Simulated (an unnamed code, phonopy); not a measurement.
## RbPt (hypothetical): optical frequency at Gamma without the LO-TO term, mode 4 against V/V0, fitted and tested on a withheld row

System: RbPt (hypothetical), 1 Rb and 1 Pt in the cell, space group P-6m2. Cell as run: a = 3.153, b = 3.153, c = 5.503 Å, angles 90.0, 90.0, 120.0°, 2 atoms. From the study “Grüneisen parameters and expansion of RbPt (hypothetical, P-6m2)”.

Method: DFT PBE, scalar-relativistic, plane waves, PAW (unnamed code). Settings shared by all rows: cutoff 420 eV. Imaginary modes appear at V/V0 = 0.97, 0.985, 1, 1.015, 1.03 and 1.05, so too few stable volumes remain for a free-energy fit. The q-mesh is coarse, so only a few wavevectors were solved. In a metal soft modes also hang on the k-mesh and the smearing, which were not converged here.

The table, with one value held back:

| V/V0 | optical frequency at Gamma without the LO-TO term, mode 4 (cm⁻¹) |
| --- | --- |
| 0.97 | 40.47 |
| 0.985 | ? |
| 1 | 40.29 |
| 1.015 | 40.19 |
| 1.03 | 40.11 |
| 1.05 | 39.98 |

**Question.** Fit the rows given and predict the optical frequency at Gamma without the LO-TO term, mode 4 at V/V0 = 0.985.

**Law.** A mode with a constant Grüneisen parameter γ obeys ln ω = const − γ ln V, a straight line in u = ln(V/1.015). In symbols, ln ω = c0 + c1 u, with optical frequency at Gamma without the LO-TO term, mode 4 in cm⁻¹.

**Fit.** Least squares on 5 rows: the means are -0.002333 for u and 3.69406 for ln ω; the sums about the means are Sxx = 0.00361546 and Sxy = -5.5492e-4. So c1 = Sxy/Sxx = -0.15349 and c0 = 3.69406 − c1 × (-0.002333) = 3.6937.

| V/V0 | u | ln ω | computed | fit | computed − fit |
| --- | --- | --- | --- | --- | --- |
| 0.97 | -0.045348 | 3.7006 | 40.47 | 40.474 | -0.004 |
| 1 | -0.014889 | 3.6961 | 40.29 | 40.285 | 0.005 |
| 1.015 | 0 | 3.6936 | 40.19 | 40.193 | -0.003 |
| 1.03 | 0.01467 | 3.6916 | 40.11 | 40.103 | 0.007 |
| 1.05 | 0.033902 | 3.6884 | 39.98 | 39.985 | -0.005 |

The slope gives γ = −c1 = 0.153: the frequency falls as the cell expands.

**Prediction.** At V/V0 = 0.985, u = -0.030002, the fit gives ln ω = 3.6983, so the law predicts 40.379 cm⁻¹. The computed value is 40.37 cm⁻¹, 0.009 below the prediction (under 0.1 % of it). The row lies between fitted rows, so this is an interpolation.

Measured cost of this study's runs, whether or not they are used above (unnamed code, PBE, RbPt, 2 atoms, cutoff 420 eV), all on 4 threads of Intel Xeon Platinum 8559C (Emerald Rapids), shared host:

| run | k-mesh | q-mesh | runs | wall time |
| --- | --- | --- | --- | --- |
| SCF | 6×6×4 | – | 1 | 1.6 s |
| cell relaxation | 15×15×8 | – | 8 | 3.3 to 15 s each |
| DFPT phonons | 15×15×8 | 3×3×2 | 6 | 2 to 2.1 min each |

[Hosts, paths, dates, database ids (printed as entryN), source tags and the programs' standing remarks are cut or masked in the printed files.]

[A step with changed settings may run another functional than the one named; its input shows which.]
